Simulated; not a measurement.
## SrNiAg in the AlB2 type: phonon-mediated transition temperature

Symmetry: P-6m2, No. 187, hexagonal system. The conventional cell has a = 4.319 Å, b = 4.319 Å, c = 4.197 Å, α = 90.00°, β = 90.00°, γ = 120.00°. Nearest to Sr lie 6 Ag at 3.26 Å and 6 Ni at 3.26 Å. Nearest to Ag lie 3 Ni at 2.49 Å and 6 Sr at 3.26 Å. Nearest to Ni lie 3 Ag at 2.49 Å and 6 Sr at 3.26 Å. Farther neighbours are not listed.

- method: DFT PBEsol, scalar-relativistic, plane waves, PAW; PAW set soft_1
- program: unnamed code
- settings of one run: cutoff 420 eV, 9×9×6 k-mesh, Methfessel-Paxton occupations, smearing width 0.2 eV, 12×12×12 scattering mesh, 3×3×2 q-mesh, PAW set soft 1
- cost: 9 runs, 22 min in all on 4 threads of Intel Xeon 6975P-C (Granite Rapids), shared host (the runs of this entry)
- notes: The structure was built from a prototype and need not be the compound’s stable phase. This run has no spin polarisation, although Ni can carry a moment. The program’s warnings: eigensolver not converged. The resistivity is not converged: the component that moves most changes by 13 % between the two finest meshes at 300 K. The structure is a hand-built model. By the run’s own test λ is not converged in the fine mesh: it moves by 11 % between the two finest. The run’s transport test calls it not converged in the mesh; ρ(300 K) moves by 13 % in the component that moves most. The compound is a prototype filled by a generator; whether it can be made, and whether it orders so, was not tested. μ* is a typed number, phonons are harmonic, and spin fluctuations are left out; with λ this near or under μ*(1 + 0.62 λ), the formulas give Tc only to its order of magnitude, or none.
- meshes: q 3×3×2, k 9×9×6, scattering 12×12×12
- coupling constant λ: 0.118
- log mean phonon energy ħω_log: 11.4 meV

In the last run (PBEsol, q 3×3×2, k 9×9×6, scattering 12×12×12), with λ = 0.12 and ħω_log = 11.4 meV, Tc at μ* = 0.13 is under 1 mK by the formulas. In that run Allen and Dynes's formula gives no transition above 0.05 K at μ* = 0.10 or more.

[Hosts, paths, dates, database ids (printed as entryN), source tags and the programs' standing remarks are cut or masked in the printed files.]
